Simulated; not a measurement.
# Superlattices: AlGaAs2 by DFT and G0W0, part 2 of 2

Aim: follow the gap through superlattices (AlGaAs2).

PBEsol, HSE06 and G0W0, plane waves, PAW. Known limits of the many-body steps: not at the basis limit; no spin-orbit coupling; coarse k mesh.

So far. Step 12 (AlGaAs2, (GaAs)3(AlAs)3 along [001]: HSE06): The gap stands +0.89 eV against PBEsol, and the conduction bottom moves to (0.000, 0.000, 0.500). Step 13 (AlGaAs2, (GaAs)3(AlAs)3 along [001]: PBEsol+SOC): The gap stands −0.10 eV against PBEsol.

The structure was built from a prototype and need not be the compound's stable phase.

## (14) AlGaAs2, (GaAs)4(AlAs)4 along [001]: PBEsol

This step: DFT, PBEsol, plane waves, PAW.

File input.yaml:

```yaml
crystal:
  lattice:
    - [4.0118785225, 0.0, 0.0]
    - [0.0, 4.0119350278, 0.0]
    - [0.0, 0.0, 22.6165437111]
  atoms:
    - { symbol: Ga, position: [0.0, 0.0, 0.0315546965] }
    - { symbol: As, position: [0.5, 0.0, 0.0938715854] }
    - { symbol: Ga, position: [0.5, 0.5, 0.1561601934] }
    - { symbol: As, position: [0.0, 0.5, 0.2184744516] }
    - { symbol: Ga, position: [0.0, 0.0, 0.2807878426] }
    - { symbol: As, position: [0.5, 0.0, 0.3430783812] }
    - { symbol: Ga, position: [0.5, 0.5, 0.4053951285] }
    - { symbol: As, position: [0.0, 0.5, 0.4679348848] }
    - { symbol: Al, position: [0.0, 0.0, 0.5304173579] }
    - { symbol: As, position: [0.5, 0.0, 0.5930920996] }
    - { symbol: Al, position: [0.5, 0.5, 0.6557829735] }
    - { symbol: As, position: [0.0, 0.5, 0.7184768723] }
    - { symbol: Al, position: [0.0, 0.0, 0.7811693708] }
    - { symbol: As, position: [0.5, 0.0, 0.8438610855] }
    - { symbol: Al, position: [0.5, 0.5, 0.9065338597] }
    - { symbol: As, position: [0.0, 0.5, 0.9690166248] }
kpoints:
  mp_grid: { grid: [6, 6, 2] }
  band_path:
    path:
      - [[0.0, 0.0, 0.0], [0.5, 0.0, 0.0], [0.5, 0.5, 0.0], [0.0, 0.5, 0.0], [0.0, 0.0, 0.0], [0.0, 0.0, 0.5], [0.5, 0.0, 0.5], [0.5, 0.5, 0.5], [0.0, 0.5, 0.5], [0.0, 0.0, 0.5]]
      - [[0.5, 0.0, 0.0], [0.5, 0.0, 0.5]]
      - [[0.0, 0.5, 0.0], [0.0, 0.5, 0.5]]
      - [[0.5, 0.5, 0.0], [0.5, 0.5, 0.5]]
    npoints: 10
hamiltonian:
  xc: pbesol
scf:
  occupations: { method: fermi_dirac, width: 0.02 }
  n_extra_bands: 9
output:
  eigenvalues: true
  forces: true
  stress: true
  write_density: true
  write_potential: true
  elf: true
  volumetric_format: npy
```

The run is started by

```sh
> dft run input.yaml --threads 3 --pin off --max-ram 92160MiB --backend cuda --events-out ev --progress --plain --runs-dir out --devices 1 --max-vram 13GiB  # rebuilt from the run's record
```

It took 17 s on 1 × NVIDIA H100 80GB HBM3 (shared by 6 runs) with 3 threads of AMD EPYC 7R13 (Zen 3), shared host; peak memory 1.5 GiB.

Numbers from this step:

```
pressure             : 0.002996 GPa
gap                  : 1.019 eV
valence top at       : Γ
conduction bottom at : Γ
least direct gap     : 1.019 eV
```

The gap is direct, at Γ.

The cell holds 16 atoms: 4 Ga, 8 As and 4 Al. Cell: a = 4.012 Å, b = 4.012 Å, c = 22.617 Å, α = 90.0°, β = 90.0°, γ = 90.0°. It derives from GaAs. Regions: GaAs, 8 atoms (4 Ga and 4 As); AlAs, 8 atoms (4 Al and 4 As). The structure's axis is c.

The structure was relaxed with PBEsol.

## (15) AlGaAs2, (GaAs)4(AlAs)4 along [001]: G0W0

This step: G0W0 on PBEsol, plane waves, PAW.

input.yaml, the sections that differ from step 14:

```yaml
kpoints:
  mp_grid: { grid: [4, 4, 2] }
scf:
  occupations: { method: fixed }
gw:
  n_empty_bands: 1086
  ecut_chi: 120.0
  qp_bands: [v4, c4]
  qp_kpoints: band_edges
  screening: { model: contour_deformation }
# crystal, hamiltonian: as in step 14
# output: removed
```

Run time: 5.4 min. Hardware: 1 × NVIDIA H100 80GB HBM3 (shared by 6 runs) with 3 threads; peak memory 7 GiB; 8.8 min of CPU time.

This step gave:

| Property | Result |
| --- | --- |
| bands summed | 1178 |
| RPA ε∞ on this mesh (eigenvalues) | 12.93, 17.37, 17.37 |
| plane waves in the screening matrix | 1069 |
| G0W0 gap on the mesh | 1.752 eV |
| k of the valence top | 0, 0, 0 |
| k of the conduction bottom | 0, 0, -0.5 |
| starting gap on the mesh | 1.010 eV |
| least direct G0W0 gap on the computed points | 1.816 eV |

The gap on the mesh goes from 1.01 eV to 1.75 eV, a correction of +0.74 eV, though a band edge has moved to another state.

## (16) AlGaAs2, (GaAs)4(AlAs)4 along [001]: HSE06

This step: DFT, HSE06, plane waves, PAW.

Edit input.yaml of step 15 so:

```diff
@@ -23,12 +23,20 @@
 kpoints:
-  mp_grid: { grid: [4, 4, 2] }
+  mp_grid: { grid: [4, 4, 1] }
+  band_path:
+    path:
+      - [0.0, 0.0, 0.0]
+      - [0.5, 0.0, 0.0]
+      - [0.5, 0.5, 0.0]
+      - [0.0, 0.5, 0.0]
+      - [0.0, 0.0, 0.5]
+      - [0.5, 0.0, 0.5]
+      - [0.5, 0.5, 0.5]
+      - [0.0, 0.5, 0.5]
+    npoints: 1
 hamiltonian:
-  xc: pbesol
+  xc: hse06
 scf:
   occupations: { method: fixed }
-gw:
-  n_empty_bands: 1086
-  ecut_chi: 120.0
-  qp_bands: [v4, c4]
-  qp_kpoints: band_edges
-  screening: { model: contour_deformation }
+  n_extra_bands: 9
+output:
+  eigenvalues: true
```

Elapsed: 66 s, on 1 × NVIDIA H100 80GB HBM3 (shared by 6 runs) with 3 threads; peak memory 1.9 GiB.

Numbers from this step:

- gap: 1.893 eV
- valence top at: Γ
- conduction bottom at: Γ
- least direct gap: 1.893 eV

The gap stands +0.87 eV against PBEsol.

## (17) AlGaAs2, (GaAs)4(AlAs)4 along [001]: PBEsol+SOC

This step: DFT, PBEsol with spin-orbit coupling, plane waves, PAW.

Edit input.yaml of step 16 so:

```diff
@@ -23,3 +23,3 @@
 kpoints:
-  mp_grid: { grid: [4, 4, 1] }
+  mp_grid: { grid: [6, 6, 2] }
   band_path:
@@ -36,7 +36,12 @@
 hamiltonian:
-  xc: hse06
+  xc: pbesol
 scf:
-  occupations: { method: fixed }
-  n_extra_bands: 9
+  occupations: { method: fermi_dirac, width: 0.02 }
+  n_extra_bands: 18
+magnetization:
+  noncollinear: true
+  spin_orbit: true
 output:
   eigenvalues: true
+  forces: true
+  stress: true
```

Run time: 21 s. Hardware: 1 × NVIDIA H100 80GB HBM3 (shared by 6 runs) with 3 threads; peak memory 1.5 GiB; 40 s of CPU time.

Numbers from this step:

```
pressure             : -0.001984 GPa
gap                  : 0.9168 eV
valence top at       : Γ
conduction bottom at : Γ
least direct gap     : 0.9168 eV
```

The gap stands −0.10 eV against PBEsol.

## (18) AlGaAs2, (GaAs)6(AlAs)6 along [001]: PBEsol

This step: DFT, PBEsol, plane waves, PAW.

File input.yaml:

```yaml
crystal:
  lattice:
    - [4.0116188033, 0.0, 0.0]
    - [0.0, 4.011633676, 0.0]
    - [0.0, 0.0, 33.9277027483]
  atoms:
    - { symbol: Ga, position: [0.0, 0.0, 0.0211749876] }
    - { symbol: As, position: [0.5, 0.0, 0.0627182764] }
    - { symbol: Ga, position: [0.5, 0.5, 0.1042460559] }
    - { symbol: As, position: [0.0, 0.5, 0.1457872286] }
    - { symbol: Ga, position: [0.0, 0.0, 0.187333534] }
    - { symbol: As, position: [0.5, 0.0, 0.2288788013] }
    - { symbol: Ga, position: [0.5, 0.5, 0.270423839] }
    - { symbol: As, position: [0.0, 0.5, 0.3119703057] }
    - { symbol: Ga, position: [0.0, 0.0, 0.3535113197] }
    - { symbol: As, position: [0.5, 0.0, 0.3950395134] }
    - { symbol: Ga, position: [0.5, 0.5, 0.4365828825] }
    - { symbol: As, position: [0.0, 0.5, 0.4782742975] }
    - { symbol: Al, position: [0.0, 0.0, 0.5199271283] }
    - { symbol: As, position: [0.5, 0.0, 0.5617091326] }
    - { symbol: Al, position: [0.5, 0.5, 0.603501562] }
    - { symbol: As, position: [0.0, 0.5, 0.6452984153] }
    - { symbol: Al, position: [0.0, 0.0, 0.6870879323] }
    - { symbol: As, position: [0.5, 0.0, 0.7288794014] }
    - { symbol: Al, position: [0.5, 0.5, 0.7706706768] }
    - { symbol: As, position: [0.0, 0.5, 0.8124604153] }
    - { symbol: Al, position: [0.0, 0.0, 0.8542570572] }
    - { symbol: As, position: [0.5, 0.0, 0.8960495688] }
    - { symbol: Al, position: [0.5, 0.5, 0.9378311232] }
    - { symbol: As, position: [0.0, 0.5, 0.9794839008] }
kpoints:
  mp_grid: { grid: [6, 6, 2] }
  band_path:
    path:
      - [[0.0, 0.0, 0.0], [0.5, 0.0, 0.0], [0.5, 0.5, 0.0], [0.0, 0.5, 0.0], [0.0, 0.0, 0.0], [0.0, 0.0, 0.5], [0.5, 0.0, 0.5], [0.5, 0.5, 0.5], [0.0, 0.5, 0.5], [0.0, 0.0, 0.5]]
      - [[0.5, 0.0, 0.0], [0.5, 0.0, 0.5]]
      - [[0.0, 0.5, 0.0], [0.0, 0.5, 0.5]]
      - [[0.5, 0.5, 0.0], [0.5, 0.5, 0.5]]
    npoints: 10
hamiltonian:
  xc: pbesol
scf:
  occupations: { method: fermi_dirac, width: 0.02 }
  n_extra_bands: 12
output:
  eigenvalues: true
  forces: true
  stress: true
  write_density: true
  write_potential: true
  elf: true
  volumetric_format: npy
```

It took 21 s on 1 × NVIDIA H100 80GB HBM3 (shared by 6 runs) with 3 threads; peak memory 1.7 GiB.

This step gave:

- pressure: 0.007369 GPa
- gap: 0.9400 eV
- valence top at: Γ
- conduction bottom at: Γ
- least direct gap: 0.9400 eV

The gap is direct, at Γ.

The cell holds 24 atoms: 6 Ga, 12 As and 6 Al. Cell: a = 4.012 Å, b = 4.012 Å, c = 33.928 Å, α = 90.0°, β = 90.0°, γ = 90.0°. It derives from GaAs. Regions: GaAs, 12 atoms (6 Ga and 6 As); AlAs, 12 atoms (6 Al and 6 As). The structure's axis is c.

The structure was relaxed with PBEsol.

## (19) AlGaAs2, (GaAs)6(AlAs)6 along [001]: G0W0

This step: G0W0 on PBEsol, plane waves, PAW.

input.yaml, the sections that differ from step 18:

```yaml
kpoints:
  mp_grid: { grid: [4, 4, 1] }
scf:
  occupations: { method: fixed }
gw:
  n_empty_bands: 1629
  ecut_chi: 120.0
  qp_bands: [v4, c4]
  qp_kpoints: band_edges
  screening: { model: contour_deformation }
# crystal, hamiltonian: as in step 18
# output: removed
```

Elapsed: 2.9 min, on 1 × NVIDIA H100 80GB HBM3 (shared by 6 runs) with 3 threads; peak memory 6.1 GiB; 4.5 min of CPU time.

This step gave:

| Quantity | Value |
| --- | --- |
| bands summed | 1767 |
| RPA ε∞ on this mesh (eigenvalues) | 13.75, 18.91, 18.91 |
| plane waves in the screening matrix | 1609 |
| G0W0 gap on the mesh | 1.663 eV |
| k of the valence top | 0, 0, 0 |
| k of the conduction bottom | 0, 0, 0 |
| starting gap on the mesh | 0.9283 eV |
| least direct G0W0 gap on the computed points | 1.663 eV |

The gap on the mesh goes from 0.93 eV to 1.66 eV, a correction of +0.73 eV, though a band edge has moved to another state.

## (20) AlGaAs2, (GaAs)6(AlAs)6 along [001]: HSE06

This step: DFT, HSE06, plane waves, PAW.

Edit input.yaml of step 19 so:

```diff
@@ -32,11 +32,19 @@
   mp_grid: { grid: [4, 4, 1] }
+  band_path:
+    path:
+      - [0.0, 0.0, 0.0]
+      - [0.5, 0.0, 0.0]
+      - [0.5, 0.5, 0.0]
+      - [0.0, 0.5, 0.0]
+      - [0.0, 0.0, 0.5]
+      - [0.5, 0.0, 0.5]
+      - [0.5, 0.5, 0.5]
+      - [0.0, 0.5, 0.5]
+    npoints: 1
 hamiltonian:
-  xc: pbesol
+  xc: hse06
 scf:
   occupations: { method: fixed }
-gw:
-  n_empty_bands: 1629
-  ecut_chi: 120.0
-  qp_bands: [v4, c4]
-  qp_kpoints: band_edges
-  screening: { model: contour_deformation }
+  n_extra_bands: 12
+output:
+  eigenvalues: true
```

It took 2.6 min on 1 × NVIDIA H100 80GB HBM3 (shared by 6 runs) with 3 threads; peak memory 2.6 GiB; 6.3 min of CPU time.

Numbers from this step:

```
gap                  : 1.795 eV
valence top at       : Γ
conduction bottom at : Γ
least direct gap     : 1.795 eV
```

The gap stands +0.85 eV against PBEsol.

## (21) AlGaAs2, (GaAs)6(AlAs)6 along [001]: PBEsol+SOC

This step: DFT, PBEsol with spin-orbit coupling, plane waves, PAW.

Edit input.yaml of step 20 so:

```diff
@@ -31,3 +31,3 @@
 kpoints:
-  mp_grid: { grid: [4, 4, 1] }
+  mp_grid: { grid: [6, 6, 2] }
   band_path:
@@ -44,7 +44,16 @@
 hamiltonian:
-  xc: hse06
+  xc: pbesol
 scf:
-  occupations: { method: fixed }
-  n_extra_bands: 12
+  occupations: { method: fermi_dirac, width: 0.02 }
+  n_extra_bands: 24
+magnetization:
+  noncollinear: true
+  spin_orbit: true
 output:
   eigenvalues: true
+  forces: true
+  stress: true
+  write_density: true
+  write_potential: true
+  elf: true
+  volumetric_format: npy
```

It took 27 s on 1 × NVIDIA H100 80GB HBM3 (shared by 6 runs) with 3 threads; peak memory 4 GiB.

Numbers from this step:

```
pressure             : 0.002523 GPa
gap                  : 0.8373 eV
valence top at       : Γ
conduction bottom at : Γ
least direct gap     : 0.8373 eV
```

The gap stands −0.10 eV against PBEsol.

## (22) The series together

Gaps in eV; G0W0 is the gap on the mesh, lowered by the amount that the mesh misses the start's edges, a rough step that assumes the same correction there; * marks bindings not settled in the k mesh.

```csv
member,atoms,space group,PBEsol,HSE06,spin-orbit change,G0W0,exciton binding,GW time
"AlGaAs2, (GaAs)1(AlAs)1 along [001]",4,P-4m2,1.01,1.88,−0.10,1.77,-,23 s
"AlGaAs2, (GaAs)2(AlAs)2 along [001]",8,P-4m2,1.07,1.98,−0.10,1.86,-,60 s
"AlGaAs2, (GaAs)3(AlAs)3 along [001]",12,P-4m2,1.07,1.96,−0.10,1.80,-,2.4 min
"AlGaAs2, (GaAs)4(AlAs)4 along [001]",16,P-4m2,1.02,1.89,−0.10,1.75,-,5.4 min
"AlGaAs2, (GaAs)6(AlAs)6 along [001]",24,P-4m2,0.94,1.79,−0.10,1.66,-,2.9 min
```

Where the band-edge states of (GaAs)1(AlAs)1 along [001] lie (the cut between layers is rough, so equal layers can differ by a few per cent):

Share of the window's density in each layer, cut midway between layers. Edge layer shares, by row:

```csv
states,window from the valence top (eV),GaAs,AlAs
valence edge,-0.08 to 0,0.479,0.521
conduction edge,0.96 to 1.09,0.548,0.452
```

Where the band-edge states of (GaAs)2(AlAs)2 along [001] lie (the cut between layers is rough, so equal layers can differ by a few per cent):

Share of the window's density in each layer, cut midway between layers. Edge layer shares, by row:

```csv
states,window from the valence top (eV),GaAs,AlAs
valence edge,-0.08 to 0,0.531,0.469
conduction edge,1.02 to 1.15,0.513,0.487
```

Where the band-edge states of (GaAs)3(AlAs)3 along [001] lie (the cut between layers is rough, so equal layers can differ by a few per cent):

Share of the window's density in each layer, cut midway between layers. Edge layer shares, by row:

```csv
states,window from the valence top (eV),GaAs,AlAs
valence edge,-0.08 to 0,0.587,0.413
conduction edge,1.02 to 1.15,0.567,0.433
```

Where the band-edge states of (GaAs)4(AlAs)4 along [001] lie (the cut between layers is rough, so equal layers can differ by a few per cent):

Share of the window's density in each layer, cut midway between layers. Edge layer shares, by row:

```csv
states,window from the valence top (eV),GaAs,AlAs
valence edge,-0.08 to 0,0.718,0.282
conduction edge,0.97 to 1.1,0.544,0.456
```

Where the band-edge states of (GaAs)6(AlAs)6 along [001] lie (the cut between layers is rough, so equal layers can differ by a few per cent):

Share of the window's density in each layer, cut midway between layers. Edge layer shares, by row:

```csv
states,window from the valence top (eV),GaAs,AlAs
valence edge,-0.08 to 0,0.813,0.187
conduction edge,0.89 to 1.02,0.626,0.374
```

## (23) Outcome

- AlGaAs2, (GaAs)1(AlAs)1 along [001]: PBEsol 1.01, HSE06 1.88, G0W0 1.77 eV
- AlGaAs2, (GaAs)2(AlAs)2 along [001]: PBEsol 1.07, HSE06 1.98, G0W0 1.86 eV
- AlGaAs2, (GaAs)3(AlAs)3 along [001]: PBEsol 1.07, HSE06 1.96, G0W0 1.80 eV
- AlGaAs2, (GaAs)4(AlAs)4 along [001]: PBEsol 1.02, HSE06 1.89, G0W0 1.75 eV
- AlGaAs2, (GaAs)6(AlAs)6 along [001]: PBEsol 0.94, HSE06 1.79, G0W0 1.66 eV

In words: G0W0 lies −0.16 to −0.10 eV from HSE06 over the members, a nearly fixed distance. The G0W0 correction on the mesh lies between +0.73 and +0.80 eV for the least gap; direct gaps can shift otherwise. The structures are generated and relaxed with symmetry kept; the mixed members are model cells. Bands and cutoff are finite, so the gap is not at the basis limit. The miss can reach some tenths of an eV and take either sign; the mesh is an error of its own. For (GaAs)1(AlAs)1 along [001]: the 4×4×4 mesh is coarse for this cell (its supercell is 16 Å along the shortest edge). The RPA ε∞ on it, from the PBEsol start, is 17.21, 20.60 and 20.61; such meshes misread the long-range screening, most where the gap is narrow. The many-body steps are scalar-relativistic: spin-orbit coupling is not in them. For (GaAs)2(AlAs)2 along [001]: the 4×4×2 mesh is coarse for this cell (its supercell is 16 Å along the shortest edge). The RPA ε∞ on it, from the PBEsol start, is 17.23 and 19.85; such meshes misread the long-range screening, most where the gap is narrow. For (GaAs)3(AlAs)3 along [001]: the 4×4×2 mesh is coarse for this cell (its supercell is 16 Å along the shortest edge). The RPA ε∞ on it, from the PBEsol start, is 13.70 and 17.71; such meshes misread the long-range screening, most where the gap is narrow. For (GaAs)4(AlAs)4 along [001]: the 4×4×2 mesh is coarse for this cell (its supercell is 16 Å along the shortest edge). The RPA ε∞ on it, from the PBEsol start, is 12.93 and 17.37; such meshes misread the long-range screening, most where the gap is narrow. For (GaAs)6(AlAs)6 along [001]: the 4×4×1 mesh is coarse for this cell (its supercell is 16 Å along the shortest edge). The RPA ε∞ on it, from the PBEsol start, is 13.75 and 18.91; such meshes misread the long-range screening, most where the gap is narrow.

[Paths, hosts, dates, memory and timing lines, banners, echoed tables and standing remarks are left out of the program output.]

[Logs are printed without paths, hosts, clocks, repeated set-up lines and the standing remarks that a program may print on its own settings, such as how far it seeks lower states.]

[Runs of the session that timed out or met a known fault of the program may be left out.]

[Cells called generated may have been cut or substituted from an entry of the Crystallography Open Database or the Materials Project.]

[Hosts, paths, dates, database ids (printed as entryN), source tags and the programs' standing remarks are cut or masked in the printed files.]
